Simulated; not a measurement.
# A GaSb/InP heterostructure: alignment and tunnelling, part 4 of 4

Is the second crystal in GaSb/InP a barrier for electrons, for holes, or both? The lead is GaSb zinc blende(001) and the layer set into it InP zinc blende(001), on a common net of side 4.306 Å (-2.1 % and +2.2 % against typed lattice constants near PBE's). Layer spacings come from each crystal relaxed along the normal on that net, and the joins take bond lengths estimated from both crystals. The first steps treat the bulk crystals alone. r2SCAN has lattice constants of its own, so the true strain differs.

r2SCAN DFT, plane waves, PAW files (the session's first sound run).

So far. Step 8 (Transmission through the layer, stack GaSb 12 / InP 8 …): At the listed wavevectors the lead's channels close after -0.08 eV and open again at +0.42 eV (grid energies). At +0.62 eV, 0.2 eV over the upper of these grid energies, the mean transmission is 0.51, and at -0.28 eV it is 0.29. In the worse lead the potential repeats within 45 meV, which the program flags as too much for a lead, so the lead is short or a field runs through it.

### 11. Aligning the bands

This step: Band offsets by the line-up of averaged potentials, r2SCAN DFT, plane waves, PAW files.

The middles of both crystals in the thickest stack are taken as bulk-like. The averaged potential there ties each bulk run's band edges to one scale.

Contents of align.yaml:

```yaml
offset:
  left: { bulk: { run: GaSb.run }, window: [5.573, 11.735], period: 3.0807 }
  right: { bulk: { run: InP.run }, window: [22.729, 27.321], period: 2.8497 }
  interface: { run: b10.run, axis: 3 }
```

Started as:

```console
dft align-bands align.yaml -- --threads 4 --pin off
```

Numbers of over 12 decimals in the logs are rounded to 6 here.

The log of the run:

```text
valence offset -0.633 eV, conduction offset -0.415 eV (right less left)
  left: levels by r2scan on the potential of r2scan; from 5.57 to 11.73 Å its average varies by 0.0356 eV and climbs by -0.0356; the bulk's density to 0.00 %
  right: levels by r2scan on the potential of r2scan; from 22.73 to 27.32 Å its average varies by 0.0604 eV and climbs by +0.0604; the bulk's density to 0.00 %
  line-up -1.4004 eV
  of the cell's run: the potential's macroscopic average varies by 0.0356 eV from 5.573 to 11.735 Å, more than 0.03 eV: the crystal is too thin there to have an interior, or the window reaches out of it, or the period is not the layers'; the potential's macroscopic average varies by 0.0604 eV from 22.729 to 27.321 Å, more than 0.03 eV: the crystal is too thin there to have an interior, or the window reaches out of it, or the period is not the layers'
```

Wall time 20 s (4 threads of Arm Neoverse V2, shared host).

Numbers from this step:

```yaml
valence_band_offset: -0.6328 eV
conduction_band_offset: -0.4155 eV
line_up_of_the_mean_potentials: -1.400 eV
climb_of_the_potential_across_the_left_window: -0.03556 eV
climb_of_the_potential_across_the_right_window: 0.06038 eV
```

The valence offset is -0.63 eV. The program warns that the averaged potential varies by up to 0.060 eV inside a window, over its limit of 0.03 eV, so these middles are not quite bulk-like. The climbs have opposite signs, a built-in field, so the offset depends on where the windows lie. By hand: the valence edge lies +2.461 eV from the mean potential in the first crystal and +3.229 eV in the second, and the means differ by -1.400 eV across the join, so the offset is (+3.229) − (+2.461) + (-1.400) = -0.633 eV.

### 12. The alignment as a diagram

This step: Band alignment, r2SCAN DFT, plane waves, PAW files.

No new run: the edges on one scale.

The band alignment (eV, zero at the valence edge of the left side):

```csv
,conduction bottom,valence top
GaSb (r2SCAN),0.46,0.00
InP (r2SCAN),0.04,-0.63
```

### 13. Relaxation

This step: r2SCAN DFT, plane waves, PAW files.

The stack is relaxed at a fixed cell, since the spacings at the joins were only estimated. The total length stays as laid. The atoms in the middle of the lead are held.

Contents of input.yaml:

```yaml
crystal:
  lattice:
    - [4.306, 0.0, 0.0]
    - [0.0, 4.306, 0.0]
    - [2.153, 2.153, 32.6254375283]
  atoms:
    - { symbol: Ga, position: [0.0, 0.0, 0.0] }
    - { symbol: Sb, position: [0.4763930726, -0.0236069274, 0.0472138548] }
    - { symbol: Ga, position: [0.4527861452, 0.4527861452, 0.0944277097] }
    - { symbol: Sb, position: [-0.0708207822, 0.4291792178, 0.1416415645] }
    - { symbol: Ga, position: [-0.0944277097, -0.0944277097, 0.1888554193] }
    - { symbol: Sb, position: [0.3819653629, -0.1180346371, 0.2360692741] }
    - { symbol: Ga, position: [0.3583584355, 0.3583584355, 0.283283129] }
    - { symbol: Sb, position: [-0.1652484919, 0.3347515081, 0.3304969838] }
    - { symbol: Ga, position: [-0.1888554193, -0.1888554193, 0.3777108386] }
    - { symbol: Sb, position: [0.2875376533, -0.2124623467, 0.4249246934] }
    - { symbol: Ga, position: [0.2639307259, 0.2639307259, 0.4721385483] }
    - { symbol: Sb, position: [-0.2596762015, 0.2403237985, 0.5193524031] }
    - { symbol: In, position: [-0.2888652868, -0.2888652868, 0.5777305736] }
    - { symbol: P, position: [0.189298298, -0.310701702, 0.621403404] }
    - { symbol: In, position: [0.1674618828, 0.1674618828, 0.6650762344] }
    - { symbol: P, position: [-0.3543745324, 0.1456254676, 0.7087490648] }
    - { symbol: In, position: [-0.3762109476, -0.3762109476, 0.7524218952] }
    - { symbol: P, position: [0.1019526372, -0.3980473628, 0.7960947256] }
    - { symbol: In, position: [0.080116222, 0.080116222, 0.839767556] }
    - { symbol: P, position: [-0.4417201932, 0.0582798068, 0.8834403865] }
    - { symbol: In, position: [-0.4635566084, -0.4635566084, 0.9271132169] }
    - { symbol: P, position: [0.0146069764, -0.4853930236, 0.9707860473] }
kpoints:
  mp_grid: { grid: [6, 6, 1] }
scf:
  occupations: { method: fixed }
  max_iter: 120
hamiltonian:
  xc: r2scan
relax:
  f_tol: 0.03
  max_steps: 40
  constraints: [{ sites: [2, 3, 4, 5, 6, 7, 8, 9] }]
output:
  forces: true
```

Started as:

```console
dft run input.yaml --threads 4 --pin off --max-ram 10240MiB --backend cpu --events-out ev --progress --plain --runs-dir out
```

The log of the run:

```text
Warning: crystal.symmetry: narrowed to the stabiliser of the k-point mesh — unitary ops 4 → 1; excluded 3 operations that carry a point of the 6×6×1 mesh (shift [0, 0, 0]) off the mesh (the run samples exactly the mesh kpoints.mp_grid names, as under crystal.symmetry.detect: false, and its converged state has the mesh's symmetry, not the crystal's; ε∞, the Born charges and the force constants of a linear response (`dielectric:` by the response, `phonons.method: dfpt`) are averaged over those of the crystal's operations that the state keeps within a tolerance, where `mesh_tensors`, `unaveraged_element` or `gamma_mean_max_change_ev_ang2` stands beside them; [rest of the remark cut]
Engine: dft, aarch64-unknown-linux-gnu
Pseudopotentials: kind: paw
Pseudopotential: Ga, paw, valence charge 13, recommended cutoff 500 eV (meta_gga), Ga.paw
Pseudopotential: Sb, paw, valence charge 15, recommended cutoff 500 eV (meta_gga), Sb.paw
Pseudopotential: In, paw, valence charge 13, recommended cutoff 500 eV (meta_gga), In.paw
Pseudopotential: P, paw, valence charge 5, recommended cutoff 500 eV (meta_gga), P.paw
Functional definition: r2SCAN
  parameter k0 = 0.174
  parameter k1 = 0.065
  parameter a1 = 4.9479
  exchange = r2scan_x(k0 = k0, k1 = k1, a1 = a1)
  correlation = r2scan_c
Crystal: 22 atoms, lattice volume = 604.929 Å³
Basis set: ecut = 500 eV, 15335 PW (Γ), exchange–correlation on 128×128×960 points (64 copies of the dense FFT grid, shifted against one another)
Bands: 155, of which v1, the nominal top of the filled ones, is band 129 counted from 1 (128 counted from 0)
Symmetry: 1 space group operations
k-points: 20 of 36 (time reversal used)
Non-local potential: Ga, projectors of the file, l = 0: 2, l = 1: 2, l = 2: 3, l = 3: 1
Non-local potential: Sb, projectors of the file, l = 0: 2, l = 1: 2, l = 2: 2, l = 3: 2
Non-local potential: In, projectors of the file, l = 0: 2, l = 1: 2, l = 2: 2, l = 3: 2
Non-local potential: P, projectors of the file, l = 0: 2, l = 1: 2, l = 2: 2
PAW form: soft (Blöchl's): semilocal exchange-correlation on the pseudo side does not see the compensation charge
PAW frozen core: Ga, regenerated for the run's functional (the file was generated under x = pbe(κ = 0.804, μ = 0.219515), c = pbe(β = 0.066725))
PAW frozen core: Sb, regenerated for the run's functional (the file was generated under x = pbe(κ = 0.804, μ = 0.219515), c = pbe(β = 0.066725))
PAW frozen core: In, regenerated for the run's functional (the file was generated under x = pbe(κ = 0.804, μ = 0.219515), c = pbe(β = 0.066725))
PAW frozen core: P, regenerated for the run's functional (the file was generated under x = pbe(κ = 0.804, μ = 0.219515), c = pbe(β = 0.066725))
PAW one-centre angular grid: Ga, 590 points (default); XC on 160 Gauss nodes
PAW one-centre angular grid: Sb, 590 points (default); XC on 160 Gauss nodes
[...]
Initial wavefunctions: pseudopotential atomic-orbital guess
Functional: x = r2scan, c = r2scan; τ floored in thin density (d = 2e-4 eV/Å³)
SCF iter   1: F=—  HF=-93597.188143 eV  |F-HF|=—  |Δ(HF+E_count)|=         —  Δρ=7.46e-3  dr2=3.94e-1  dr2_τ=6.60e-2  ethr=1.77e-3  ⟨swp⟩=5.4  Hψ=10083  notcnv=0  defer=448
preconditioner: auto → Resta (q_TF=auto, 2.367 Å⁻¹)  ε∞=3.3  [insulator: Δε(μ)=0.080 eV  Ē_g=14.159 eV  n_scr=156 (ndim 8)  ℏωp=21.2 eV  f_vac=0.059  ε∞_Penn≈3.3]
SCF iter   2: F=—  HF=-93597.268070 eV  |F-HF|=—  |Δ(HF+E_count)|=   7.99e-2  Δρ=2.53e-3  dr2=3.02e-1  dr2_τ=1.12e-3  ethr=1.53e-4  ⟨swp⟩=3.6  Hψ=5638  notcnv=0  defer=480
SCF iter   3: F=—  HF=-93597.249652 eV  |F-HF|=—  |Δ(HF+E_count)|=   1.84e-2  Δρ=2.07e-3  dr2=8.32e-2  dr2_τ=2.62e-4  ethr=1.17e-4  ⟨swp⟩=4.6  Hψ=3187  notcnv=0  defer=479
SCF iter   4: F=—  HF=-93597.246857 eV  |F-HF|=—  |Δ(HF+E_count)|=   2.79e-3  Δρ=1.27e-3  dr2=2.80e-2  dr2_τ=1.01e-4  ethr=3.23e-5  ⟨swp⟩=2.6  Hψ=3550  notcnv=0  defer=479
SCF iter   5: F=—  HF=-93597.246792 eV  |F-HF|=—  |Δ(HF+E_count)|=   6.55e-5  Δρ=8.35e-4  dr2=2.12e-2  dr2_τ=3.63e-5  ethr=1.09e-5  ⟨swp⟩=3.8  Hψ=3310  notcnv=0  defer=480
SCF iter   6: F=—  HF=-93597.246306 eV  |F-HF|=—  |Δ(HF+E_count)|=   4.86e-4  Δρ=5.52e-4  dr2=1.24e-2  dr2_τ=1.04e-5  ethr=8.23e-6  ⟨swp⟩=1.6  Hψ=3118  notcnv=0  defer=479
SCF iter   7: F=—  HF=-93597.246022 eV  |F-HF|=—  |Δ(HF+E_count)|=   2.84e-4  Δρ=2.23e-4  dr2=1.01e-2  dr2_τ=8.63e-6  ethr=4.80e-6  ⟨swp⟩=2.4  Hψ=2817  notcnv=0  defer=480
SCF iter   8: F=—  HF=-93597.245862 eV  |F-HF|=—  |Δ(HF+E_count)|=   1.60e-4  Δρ=1.97e-4  dr2=5.18e-3  dr2_τ=5.80e-6  ethr=3.92e-6  ⟨swp⟩=1.1  Hψ=2719  notcnv=0  defer=480
SCF iter   9: F=—  HF=-93597.245884 eV  |F-HF|=—  |Δ(HF+E_count)|=   2.19e-5  Δρ=1.90e-4  dr2=8.57e-3  dr2_τ=6.46e-6  ethr=2.01e-6  ⟨swp⟩=1.4  Hψ=2727  notcnv=0  defer=480
[...]
SCF iter 114: F=—  HF=-93597.245862 eV  |F-HF|=—  |Δ(HF+E_count)|=   7.12e-7  Δρ=1.99e-4  dr2=8.52e-3  dr2_τ=5.07e-6  ethr=1.63e-6  ⟨swp⟩=1.1  Hψ=2728  notcnv=0  defer=480
SCF iter 115: F=—  HF=-93597.245852 eV  |F-HF|=—  |Δ(HF+E_count)|=   1.04e-5  Δρ=1.48e-4  dr2=4.72e-3  dr2_τ=3.09e-6  ethr=1.63e-6  ⟨swp⟩=1.4  Hψ=2745  notcnv=0  defer=480
SCF iter 116: F=—  HF=-93597.245877 eV  |F-HF|=—  |Δ(HF+E_count)|=   2.49e-5  Δρ=2.01e-4  dr2=8.70e-3  dr2_τ=5.64e-6  ethr=1.63e-6  ⟨swp⟩=1.2  Hψ=2727  notcnv=0  defer=480
SCF iter 117: F=—  HF=-93597.245855 eV  |F-HF|=—  |Δ(HF+E_count)|=   2.21e-5  Δρ=1.97e-4  dr2=8.36e-3  dr2_τ=1.23e-6  ethr=1.63e-6  ⟨swp⟩=1.3  Hψ=2755  notcnv=0  defer=480
SCF iter 118: F=—  HF=-93597.245934 eV  |F-HF|=—  |Δ(HF+E_count)|=   7.98e-5  Δρ=1.61e-4  dr2=5.58e-3  dr2_τ=2.48e-6  ethr=1.63e-6  ⟨swp⟩=1.6  Hψ=5961  notcnv=0
SCF iter 119: F=—  HF=-93597.245887 eV  |F-HF|=—  |Δ(HF+E_count)|=   4.76e-5  Δρ=1.54e-4  dr2=5.08e-3  dr2_τ=4.55e-7  ethr=1.63e-6  ⟨swp⟩=1.1  Hψ=5905  notcnv=0
SCF iter 120: F=—  HF=-93597.245912 eV  |F-HF|=—  |Δ(HF+E_count)|=   2.55e-5  Δρ=2.05e-4  dr2=9.09e-3  dr2_τ=4.00e-6  ethr=1.63e-6  ⟨swp⟩=1.1  Hψ=5906  notcnv=0
Error: did not converge after 120 iterations: dr2 = 9.09e-3 (threshold 2.25e-5), under the density mixer `msr1`, which `scf.mixing.algorithm: auto` chose by the deck's other keys (type `scf.mixing.algorithm: msr1` to keep it); at k-index 0, counted from 0 in this SCF's own list of k-points, the highest band that the last eigensolve's fill by count filled, 7.431328 eV, and the lowest that it left empty, 7.433304 eV, l [...]
```

Elapsed: 11 min, on 4 threads; peak memory 3.9 GiB.

Residual by cycle:

cycle, log10 residual and a bar from the least value:
```
        1       -0.4 ##############################
       12       -2.3 
       23       -2.3 
       33       -2.1 ####
       44       -2.1 ####
       55       -2.1 ####
       66       -2.1 ####
       77       -2.1 ####
       88       -2.1 ####
       98       -2.2 ##
      109       -2.3 
      120       -2.0 ####
```

The run stopped without converging, so none of its numbers is a property of the system.

After 120 cycles the residual stands at 0.0091, against 0.0084 at cycle 61 and a least value of 0.0042. The cap of 120 cycles in the input ended the loop.

The program's message: “Error: did not converge after 120 iterations: dr2 = 9.09e-3 (threshold 2.25e-5), under the density mixer `msr1`, which `scf.mixing.algorithm: auto` chose by the deck's other keys (type `scf.mixing.alg …”

### 14. A check of the settings: accuracy = "high" and basis.ecutwfc = "29.4 Ry"

This step: r2SCAN DFT, plane waves, PAW files; ballistic transmission by layer matching, the first crystal as both leads; changed: accuracy = "high", basis.ecutwfc = "29.4 Ry".

System of this step: GaSb (12) / InP (2). The cell holds 14 atoms: 6 Ga, 6 Sb, 1 In and 1 P. Its edges and angles: a = 4.306 Å, b = 4.306 Å, c = 21.444 Å, α = 84.2°, β = 84.2°, γ = 90.0°. Regions: 0: GaSb, 12 atoms (6 Ga and 6 Sb); 1: InP, 2 atoms (1 In and 1 P). The structure's axis is c.

This run repeats an earlier one, its twin (the barrier run, GaSb 12 / InP 2), with two settings changed (accuracy, basis.ecutwfc; files written aside). It is meant to test how the run responds and whether the cutoff is converged. Where the input is shown as a difference, that is against the step before, not the twin.

Contents of input.yaml:

```yaml
crystal:
  lattice:
    - [4.306, 0.0, 0.0]
    - [0.0, 4.306, 0.0]
    - [2.153, 2.153, 21.2266759271]
  atoms:
    - { symbol: Ga, position: [0.0, 0.0, 0.0] }
    - { symbol: Sb, position: [0.4637161118, -0.0362838882, 0.0725677763] }
    - { symbol: Ga, position: [0.4274322237, 0.4274322237, 0.1451355527] }
    - { symbol: Sb, position: [-0.1088516645, 0.3911483355, 0.217703329] }
    - { symbol: Ga, position: [-0.1451355527, -0.1451355527, 0.2902711054] }
    - { symbol: Sb, position: [0.3185805592, -0.1814194408, 0.3628388817] }
    - { symbol: Ga, position: [0.282296671, 0.282296671, 0.435406658] }
    - { symbol: Sb, position: [-0.2539872172, 0.2460127828, 0.5079744344] }
    - { symbol: Ga, position: [-0.2902711054, -0.2902711054, 0.5805422107] }
    - { symbol: Sb, position: [0.1734450065, -0.3265549935, 0.653109987] }
    - { symbol: Ga, position: [0.1371611183, 0.1371611183, 0.7256777634] }
    - { symbol: Sb, position: [-0.3991227699, 0.1008772301, 0.7982455397] }
    - { symbol: In, position: [-0.4439864443, -0.4439864443, 0.8879728885] }
    - { symbol: P, position: [0.0224509479, -0.4775490521, 0.9550981042] }
kpoints:
  mp_grid: { grid: [6, 6, 1] }
scf:
  occupations: { method: fermi_dirac, width: 0.02585 }
  max_iter: 120
hamiltonian:
  xc: r2scan
output:
  eigenvalues: true
  transmission:
    leads: [[5, 7]]
    kpoints: [[0.0, 0.0]]
    e_range: [-1.73, 2.27]
    de: 0.05
  write_potential: true
  write_density: true
  volumetric_format: npy
accuracy: high
basis:
  ecutwfc: "29.4 Ry"
```

The log of the run:

```text
Warning: basis.ecutwfc = 400.007378 eV is below the records' recommended 500 eV, and the density's cutoff is lower with it unless basis.ecutrho_ratio is high enough to keep the records' density cutoff: compare with a run at a higher cutoff
[...]
Crystal: 14 atoms, lattice volume = 393.577 Å³
Basis set: ecut = 400.007378 eV, 7041 PW (Γ), exchange–correlation on 144×144×640 points (64 copies of the dense FFT grid, shifted against one another)
Bands: 112, of which v1, the nominal top of the filled ones, is band 93 counted from 1 (92 counted from 0)
Symmetry: 1 space group operations
k-points: 20 of 36 (time reversal used)
[...]
SCF iter   1: F=—  HF=-68110.325299 eV  |F-HF|=—  |Δ(HF+E_count)|=         —  Δρ=7.73e-3  dr2=2.13e-1  dr2_τ=2.69e-2  ethr=1.77e-3  ⟨swp⟩=6.2  Hψ=8455  notcnv=0  defer=76
[...]
SCF iter   9: F=-68110.361455 eV  HF=-68110.361455 eV  |F-HF|=1.69e-8  |Δ(HF+E_count)|=   4.42e-8  Δρ=3.02e-6  dr2=5.90e-8  dr2_τ=1.00e-9  ethr=5.38e-11  ⟨swp⟩=10.1  Hψ=12017  notcnv=0
SCF 1 converged in 9 iterations: F = -68110.361455 eV  dr2 = 5.90e-8
[...]
transmission: 4 of 28 steps passed
transmission: 12 of 28 steps passed
transmission: 20 of 28 steps passed
transmission: 28 of 28 steps passed
SCF converged after 9 iterations
Free energy (F): -68110.361455 eV
[...]
Internal energy: -68110.358153 eV  (E = F + TS)
E sigma→0 (E₀):  -68110.359804 eV
Entropy (-TS):   -0.003302 eV (-0.236 meV/atom)
Fermi energy:    7.630770 eV
[...]
--- Band table (eV; the first three rows and the last of 20) ---
  k-point 0: bands = [... 89 lower, 6.9916, 7.1932, 7.5199, 7.6367, 7.6939, 8.1398, 8.6842, 8.8047, ... 15 higher]
  k-point 1: bands = [... 89 lower, 6.7440, 6.8557, 6.9453, 7.3771, 8.7211, 8.8354, 9.0750, 9.1440, ... 15 higher]
  k-point 2: bands = [... 89 lower, 6.5131, 6.5143, 6.7438, 6.9392, 8.3530, 8.7538, 9.0371, 9.3951, ... 15 higher]
  k-point 19: bands = [... 89 lower, 4.6800, 4.6887, 4.8830, 4.9653, 8.6817, 8.7986, 9.0146, 9.2220, ... 15 higher]
--- Transmission ---
  basis      : 149 plane waves across, 28 finite elements along
  points     : 1, as listed
[...]
channels       : 0.000000e0 a spin
[...]
slowest decay  : 0.0293 /Å at (0.0000, 0.0000)
  junction   : crystal 0 to crystal 0, 9.17 to 27.32 Å
    transmission   : 0.000000e0 a spin
[...]
```

It took 47 s on 4 threads; peak memory 2 GiB.

Numbers from this step:

| Item | Value |
| --- | --- |
| free energy | -68110.3615 eV |
| Fermi energy | 7.631 eV |
| potential step in the lower lead | 33.9 meV |

One spin. Transmission, mean over the listed wavevectors against energy, zero at the Fermi level:

energy (eV), transmission, mean over the listed wavevectors and a bar:
```
   -1.580       1.43 #########################
   -1.380       1.50 ##########################
   -1.180       1.56 ############################
   -0.980       1.62 #############################
   -0.780       1.68 ##############################
   -0.580       1.70 ##############################
   -0.380       1.65 #############################
   -0.180       1.10 ###################
    0.020       0.00 
    0.220       0.00 
    0.420       0.41 #######
    0.620       0.98 #################
    0.670       0.99 ##################
    0.820       0.84 ###############
    1.020       0.02 
    1.120       0.80 ##############
    1.220       0.78 ##############
    1.420       0.41 #######
    1.620       0.82 ##############
    1.670       0.83 ###############
    1.820       0.71 ############
    2.020       0.93 ################
    2.070       0.93 ################
    2.220       0.04 #
```

The mean transmission between -1.73 and +2.27 eV is 0.953 against 0.952 in the twin: no change within 1 %, at 0.75 times the CPU time.

### 15. What came out

```json
{
 "valence-band offset (barrier less lead)": "-0.633 eV",
 "conduction-band offset (barrier less lead)": "-0.415 eV"
}
```

**Reading.** On joins as laid the valence offset is -0.63 eV and the conduction offset -0.42 eV. The gaps are staggered (type II): the layer blocks holes and collects electrons. The averaged potential climbs by up to 0.060 eV across a window, a built-in field, so the offset depends on where it is read. The offsets join the lowest edges, whatever their valley, so carriers of one wavevector can meet a higher barrier. r2SCAN still narrows gaps, if less than LDA and GGA do, and that error enters the offsets. The transmission is the mean over the listed wavevectors alone, without spin-orbit coupling.

[Logs are printed without paths, hosts, clocks, repeated set-up lines and the standing remarks that a program may print on its own settings, such as how far it seeks lower states.]

[Hosts, paths, dates, database ids (printed as entryN), source tags and the programs' standing remarks are cut or masked in the printed files.]
